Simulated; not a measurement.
# Angle-resolved view of ZrS2 on MoS2, part 4 of 5

Wanted: the spectral function of ZrS2 on MoS2 in each sheet's zone.

DFT, PBE, plane-wave PAW, default files, scalar-relativistic (the session's first sound run).

So far, ionisation potential, upper face (eV): step 2 (relaxation) 5.96; step 3 (unfolding onto the small cell) 5.96.

## (4) Unfolding onto the lower sheet

The supercell folds the bands of 4 small cells together. Projecting each state on the small cell's wave vectors undoes that and gives the initial-state part of what angle-resolved photoemission maps, without matrix elements.

input.yaml

```yaml
crystal:
  lattice:
    - [6.3036713852, 0.0, 0.0]
    - [-3.1518356926, 5.4591395567, 0.0]
    - [0.0, 0.0, 23.1467899919]
  atoms:
    - { symbol: S, position: [0.3348281007, 0.3345091104, 0.698206254] }
    - { symbol: S, position: [0.6654908896, 0.0003189903, 0.698206254] }
    - { symbol: S, position: [0.9996810097, 0.6651718993, 0.698206254] }
    - { symbol: Zr, position: [0.0, 0.0, 0.6359590583] }
    - { symbol: Zr, position: [0.3333333333, 0.6666666667, 0.6347579937] }
    - { symbol: Zr, position: [0.6666666667, 0.3333333333, 0.6342972492] }
    - { symbol: S, position: [0.3315093399, 0.9996486259, 0.5720086825] }
    - { symbol: S, position: [0.668139286, 0.6684906601, 0.5720086825] }
    - { symbol: S, position: [1.0003513741, 0.331860714, 0.5720086825] }
    - { symbol: S, position: [9.62799e-05, 0.5016032836, 0.4361739386] }
    - { symbol: S, position: [0.0, 0.0, 0.4365086293] }
    - { symbol: S, position: [0.4983967164, 0.4984929963, 0.4361739386] }
    - { symbol: S, position: [0.5015070037, -9.62799e-05, 0.4361739386] }
    - { symbol: Mo, position: [0.1657985861, 0.3331739861, 0.3686215233] }
    - { symbol: Mo, position: [0.1673754, 0.8342014139, 0.3686215233] }
    - { symbol: Mo, position: [0.6666666667, 0.3333333333, 0.3685989944] }
    - { symbol: Mo, position: [0.6668260139, 0.8326246, 0.3686215233] }
    - { symbol: S, position: [4.13334e-05, 0.5006818956, 0.3008502492] }
    - { symbol: S, position: [0.0, 0.0, 0.3008652472] }
    - { symbol: S, position: [0.4993181044, 0.4993594379, 0.3008502492] }
    - { symbol: S, position: [0.5006405621, -4.13334e-05, 0.3008502492] }
kpoints:
  mp_grid: { grid: [6, 6, 1] }
scf:
  occupations: { method: fermi_dirac, width: 0.02 }
  n_extra_bands: 23
hamiltonian:
  xc: pbe
  pseudopotentials: { kind: paw }
output:
  forces: true
  write_potential: true
  volumetric_format: []
  eigenstates:
    kpoints:
      - [0.33333333, 0.33333333, 0.0]
      - [0.25, 0.375, 0.0]
      - [0.16666667, 0.41666667, 0.0]
      - [0.08333333, 0.45833333, 0.0]
      - [0.0, -0.5, 0.0]
      - [-0.08333333, -0.45833333, 0.0]
      # [... 29 more points ...]
      - [0.25, 0.25, 0.0]
      - [0.29166667, 0.29166667, 0.0]
    e_range: [-6.0, 4.0]
    unfold:
      supercell_matrix: [[2, 2, 0], [-2, 0, 0], [0, 0, 1]]
      layers: { axis: 3, edges: [0.008433, 0.504262, 0.990623] }
efield:
  axis: 3
  dipole_correction: true
```

Run with:

```sh
> dft run input.yaml --threads 4 --pin off --max-ram 14336MiB --backend cpu --events-out ev --progress --plain --runs-dir out
```

Numbers of over 12 decimals in the logs are rounded to 6 here.

The log of the run:

```text
[...]
Crystal: 21 atoms, lattice volume = 796.542 Å³
Basis set: ecut = 420 eV, 15569 PW (Γ), exchange–correlation on 90×90×320 points (8 copies of the dense FFT grid, shifted against one another)
Bands: 111, of which v1, the nominal top of the filled ones, is band 88 counted from 1 (87 counted from 0)
Symmetry: 3 space group operations
[...]
k-points: 8 of 36 (time reversal used)
[...]
SCF iter   1: F=—  HF=-45028.975833 eV  |F-HF|=—  |Δ(HF+E_count)|=         —  Δρ=3.20e-3  dr2=2.78e-1  ethr=1.77e-3  p=-0.115 e·Å  D=-2.62e-2 V/Å  ΔV_dip=0.61 eV  dr2_dipole=7.96e-2  V_vac-E_F(+/−)=5.77/5.17 eV  ⟨swp⟩=8.6  Hψ=4195  notcnv=0  defer=7
[...]
SCF iter  10: F=-45028.954099 eV  HF=-45028.954099 eV  |F-HF|=9.15e-8  |Δ(HF+E_count)|=   8.69e-7  Δρ=2.71e-6  dr2=7.56e-8  ethr=5.68e-11  p=-0.019 e·Å  D=-4.36e-3 V/Å  ΔV_dip=0.10 eV  dr2_dipole=7.15e-9  V_vac-E_F(+/−)=5.65/5.55 eV  ⟨swp⟩=16.8  Hψ=8098  notcnv=0
SCF 1 converged in 10 iterations: F = -45028.954099 eV  dr2 = 7.56e-8
[...]
SCF converged after 10 iterations
Free energy (F): -45028.954099 eV
[...]
Internal energy: -45028.954099 eV  (E = F + TS)
E sigma→0 (E₀):  -45028.954099 eV
Entropy (-TS):   -0.000000 eV (-0.000 meV/atom)
Fermi energy:    2.169211 eV
Dipole field:    D = -0.004413 V/Å  (p = -0.019428 e·Å, saw-weighted, corrected)
Work function:   Φ+ = 5.6550 eV   Φ− = 5.5528 eV
[...]
--- Forces (eV/Å), atoms counted from 1 ---
  atom   1  S     -0.00020410    -0.00039519     0.08849607
  atom   2  S      0.00044429     0.00002084     0.08849607
  atom   3  S     -0.00024019     0.00037435     0.08849607
  atom   4  Zr     0.00000000    -0.00000000     0.08148293
  atom   5  Zr    -0.00000000     0.00000000     0.08103559
  atom   6  Zr    -0.00000000     0.00000000     0.07987520
  atom   7  S     -0.00192370     0.00020779     0.04168787
  atom   8  S      0.00114180     0.00156207     0.04168787
  atom   9  S      0.00078189    -0.00176987     0.04168787
  atom  10  S      0.00151533    -0.00286168     0.00954522
  atom  11  S      0.00000000     0.00000000     0.01064139
  atom  12  S      0.00172062     0.00274316     0.00954522
  atom  13  S     -0.00323596     0.00011852     0.00954522
  atom  14  Mo     0.00019020    -0.00031292    -0.05863552
  atom  15  Mo    -0.00036610    -0.00000826    -0.05863552
  atom  16  Mo     0.00000000     0.00000000    -0.05944499
  atom  17  Mo     0.00017590     0.00032118    -0.05863552
  atom  18  S     -0.00069610     0.00040699    -0.10923705
  atom  19  S     -0.00000000     0.00000000    -0.10893661
  atom  20  S     -0.00000441    -0.00080634    -0.10923705
  atom  21  S      0.00070051     0.00039935    -0.10923705
  max |Σ_I F_I| component: 2.23e-4 eV/Å
--- Band table (eV; the first three rows and the last of 8) ---
  k-point 0: bands = [... 84 lower, 1.1699, 1.4062, 1.4062, 1.8657, 3.0968, 3.0968, 3.8633, 3.8725, ... 19 higher]
  k-point 1: bands = [... 84 lower, 1.1160, 1.3190, 1.3252, 1.8136, 3.2605, 3.3270, 3.5266, 3.7517, ... 19 higher]
  k-point 2: bands = [... 84 lower, 1.0788, 1.3231, 1.3266, 1.5598, 2.8847, 3.4621, 3.5419, 3.6004, ... 19 higher]
  k-point 7: bands = [... 84 lower, 1.0078, 1.0207, 1.0212, 1.8021, 2.6713, 2.6755, 2.6791, 3.5829, ... 19 higher]
```

It took 4 min on 4 threads of Arm Neoverse V1, shared host; peak memory 3.4 GiB.

A(k,E), total over k along the path and E. Zero: valence-band maximum.

Ten even steps from '0' (0.1 eV⁻¹) to '9' (7.5 eV⁻¹), each cell a mean:
```
233211112311111332231000013432
333443332379998533322233332233
000134556764445653223333321000
012332123212321223343323222210
211101110011011112222100110012
001000001100000000000111112100
210001111000000000000000000122
000000000000000000000000000000
110000000012221100000000000011
012100001210000120000011122210
001222332211001122211343210000
211123422222222222335322211112
111234321134544223553211232121
012321223322332343222223344210
221222113555445434212223224222
322333454444444432354321122433
346532332321012333222444433443
555554444211211134322223223345
442124431121111212443332333344
210012100001111000022112122223
221220100000000000001222110012
014322122100000012220000112320
```
Columns: k along the path (Å⁻¹) from 0 to 3.14; rows upwards: E (eV) from -5.40 to 3.49.

A(k,E), top over k along the path and E. Zero: valence-band maximum.

Ten even steps from '_' (0.04 eV⁻¹) to '@' (2.76 eV⁻¹), each cell a mean:
```
..::::----::::--====..______..::==++==--..________..::::::..
::::::::::==****==--++++==++**++++==========--------::..::::
....____::++----====++++++++==--..____..::------::::........
____..::--..____....::++##**--::::::::::::::------..________
____..==..________..==--..::----==++++++++--....::==..______
__::--....______--==..........::..____..::--==------++==..__
**==..__..::--==::______________....__________________--****
..........________________________________________________..
____________________________________________________________
____________________________________________::--..__________
....::::..____..........____..........__..--::..--::........
++==--::::--==--::......::......::::::::--..____..::::::--++
====----++%%****--::::::....::::----==++--::......==========
__..::++++..__..--::::--==--::::::::------::--==----==::..__
__..--==--::....::======++====----==----++******++++====..__
++++==--++%%@@%%##++==::....--++++++++##%%**--::::====++**++
++++****++==----::..::--..::--::::++**==--++**++**==::::==++
######**==------====----++==----==++========++%%++++******##
##++--::::----::--======--====++--::..::----==--++==----==**
----..__............::------::..________..........::==++==--
____::::..__________________________________________________
____________________________________________________________
```
Columns: k along the path (Å⁻¹) from 0 to 3.14; rows upwards: E (eV) from -5.40 to 3.49.

A(k,E), bottom over k along the path and E. Zero: valence-band maximum.

Ten even steps from '0' (0.02 eV⁻¹) to '9' (6.06 eV⁻¹), each cell a mean:
```
232100001211111221121000003432
223533111269998422200122222122
000123455653224654223322210000
012222233200000123343222122210
220001110000000000000000000022
000000000000000000000000000000
000000000000000000000000000000
000000000000000000000000000000
210000000022222100000000000012
112100002210001121000000122211
000222342210001112211233200000
000012322212221122235322200000
000121100024553112442111220000
012101232321221333111111232210
210012003454334433100000002122
110220022334444310231100001211
234311232310001221002222222432
233433333100000023210000000122
231113421000000002432211122232
200012000000000000022111110012
221120100000000000001222210022
025432222100000022221001123420
```
Columns: k along the path (Å⁻¹) from 0 to 3.14; rows upwards: E (eV) from -5.40 to 3.49.

Peaks of A(k,E) at the labelled points: for each region the eleven nearest the zero at most, each over 6 % of that point's highest, and the highest may be left out; weight and spread sum the levels within three half widths or 0.3 eV, so near peaks share levels. Peaks of the spectral function, the first 40 of 90 rows:

| point | weight on | E (eV) | A (1/eV) | weight near the peak | rms spread of levels (eV) |
| --- | --- | --- | --- | --- | --- |
| K | total | -3.5 | 4.668 | 2.244 | 0.129 |
| K | total | -3 | 4.072 | 1.885 | 0.135 |
| K | total | -2.84 | 3.561 | 1.741 | 0.094 |
| K | total | -2.32 | 3.292 | 0.942 | 0 |
| K | total | -1.36 | 3.421 | 1.14 | 0.039 |
| K | total | -1.04 | 1.222 | 0.602 | 0.171 |
| K | total | -0.06 | 3.274 | 0.996 | 0 |
| K | total | 0.8 | 3.402 | 1.035 | 0.003 |
| K | total | 1.72 | 3.302 | 1.028 | 0.028 |
| K | total | 2.94 | 3.553 | 1.761 | 0.13 |
| K | total | 3.08 | 2.991 | 1.518 | 0.087 |
| K | top | -4.18 | 3.312 | 1.304 | 0.11 |
| K | top | -3.92 | 1.682 | 1.362 | 0.162 |
| K | top | -3.5 | 3.251 | 1.341 | 0.102 |
| K | top | -2.82 | 2.421 | 0.743 | 0.036 |
| K | top | -1.36 | 3.147 | 1.076 | 0.039 |
| K | top | -1.04 | 1.071 | 0.536 | 0.172 |
| K | top | 0.8 | 3.277 | 1.027 | 0.003 |
| K | top | 2.74 | 0.842 | 0.289 | 0.099 |
| K | top | 3.1 | 1.621 | 0.523 | 0.046 |
| K | bottom | -4.74 | 3.354 | 0.99 | 0 |
| K | bottom | -4.22 | 3.194 | 1.035 | 0.045 |
| K | bottom | -3.68 | 2.555 | 0.979 | 0.112 |
| K | bottom | -3 | 3.166 | 0.999 | 0.051 |
| K | bottom | -2.32 | 2.997 | 0.908 | 0 |
| K | bottom | -1.34 | 0.281 | 0.075 | 0.11 |
| K | bottom | -0.06 | 3.181 | 0.993 | 0 |
| K | bottom | 1.72 | 3.212 | 1.001 | 0.01 |
| K | bottom | 2.94 | 2.871 | 1.001 | 0.073 |
| Γ | total | -3.72 | 2.706 | 1.046 | 0.069 |
| Γ | total | -2.64 | 7.152 | 2.27 | 0.033 |
| Γ | total | -2.12 | 4.32 | 1.812 | 0.132 |
| Γ | total | -1.84 | 1.875 | 1.275 | 0.102 |
| Γ | total | -1.52 | 6.785 | 1.998 | 0 |
| Γ | total | -1.16 | 2.707 | 0.691 | 0.041 |
| Γ | total | 0 | 3.107 | 0.941 | 0 |
| Γ | total | 1.22 | 0.626 | 0.146 | 0 |
| Γ | total | 2 | 3.112 | 1.24 | 0.085 |
| Γ | total | 2.76 | 9.407 | 5.203 | 0.135 |
| Γ | total | 3 | 7.84 | 4.757 | 0.125 |

The planar mean, electrostatic potential oscillates, so the rows of the table below give means over windows of 1 Å about each position, cut where the curve ends. Its maxima inside the range that stand out by 2 % of the span (Å: eV): 7.7: -6.30, 9.4: -6.34, 11.7: 5.22. Its minima: 7.1: -8.03, 8.5: -18.8, 10.0: -8.05, 14.8: -13.8.

From the valence-band maximum. Table of planar mean, electrostatic potential by z; means over each step:

z (Å), planar mean, electrostatic potential (eV) and a bar from the least value:
```
        0        5.9 ##############################
        1        5.9 ##############################
        2        5.9 ##############################
        3        5.9 ##############################
        4        5.8 ##############################
        5        5.7 ##############################
        6        2.2 ########################
        7       -7.1 #########
        8      -11.7 #
        9      -12.5 
       10       -7.3 #########
       11        1.5 #######################
       12        4.4 ############################
       13       -3.3 ###############
       14       -8.0 #######
       15      -10.9 ###
       16       -5.3 ############
       17        2.2 ########################
       18        5.8 ##############################
       19        6.0 ##############################
       20        6.0 ##############################
       21        6.0 ##############################
       22        6.0 ##############################
       23        5.9 ##############################
```

Regions along c: top from 11.7 to 22.9 Å, bottom from 0.2 to 11.7 Å.

States with weight above 0.08 nearest the zero at Γ of the zone, within the window kept, -5.7 to 3.5 eV (levels that the program groups as degenerate share a row):

| E (eV) | weight, total | weight, top | weight, bottom |
| --- | --- | --- | --- |
| -2.12 | 0.84 | 0.18 | 0.66 |
| -2.07 | 0.23 | 0.22 | 0.01 |
| -1.85 | 0.10 | 0.10 | 0.00 |
| -1.83 | 0.11 | 0.11 | 0.00 |
| -1.52 | 2.00 | 0.00 | 2.00 |
| -1.15 | 0.65 | 0.30 | 0.35 |
| 0.00 | 0.94 | 0.06 | 0.88 |
| 1.23 | 0.15 | 0.15 | 0.00 |
| 2.00 | 0.39 | 0.39 | 0.00 |
| 2.01 | 0.38 | 0.38 | 0.00 |

States with weight above 0.08 nearest the zero at M of the zone, within the window kept, -5.7 to 3.5 eV (levels that the program groups as degenerate share a row):

| E (eV) | weight, total | weight, top | weight, bottom |
| --- | --- | --- | --- |
| -1.85 | 0.30 | 0.10 | 0.20 |
| -1.83 | 0.63 | 0.13 | 0.50 |
| -1.15 | 0.12 | 0.10 | 0.02 |
| -0.97 | 0.67 | 0.00 | 0.67 |
| -0.97 | 0.32 | 0.01 | 0.32 |
| -0.71 | 0.33 | 0.00 | 0.33 |
| -0.70 | 0.66 | 0.03 | 0.63 |
| -0.46 | 0.64 | 0.62 | 0.02 |
| 1.23 | 0.62 | 0.62 | 0.00 |
| 2.00 | 0.20 | 0.20 | 0.00 |

The largest force component on a free atom is 0.109 eV/Å. The relaxation held a dispersion term that this run leaves out, so the two needn't agree; the term doesn't enter the levels.

(Continued in part 5 of 5.)

[Logs are printed without paths, hosts, clocks, repeated set-up lines and the standing remarks that a program may print on its own settings, such as how far it seeks lower states.]

[Hosts, paths, dates, database ids (printed as entryN), source tags and the programs' standing remarks are cut or masked in the printed files.]

[Maps of the electrostatic potential energy from the program leave out the sawtooth potential of an applied field or a dipole correction, so their vacuum need not be flat; work functions include it.]
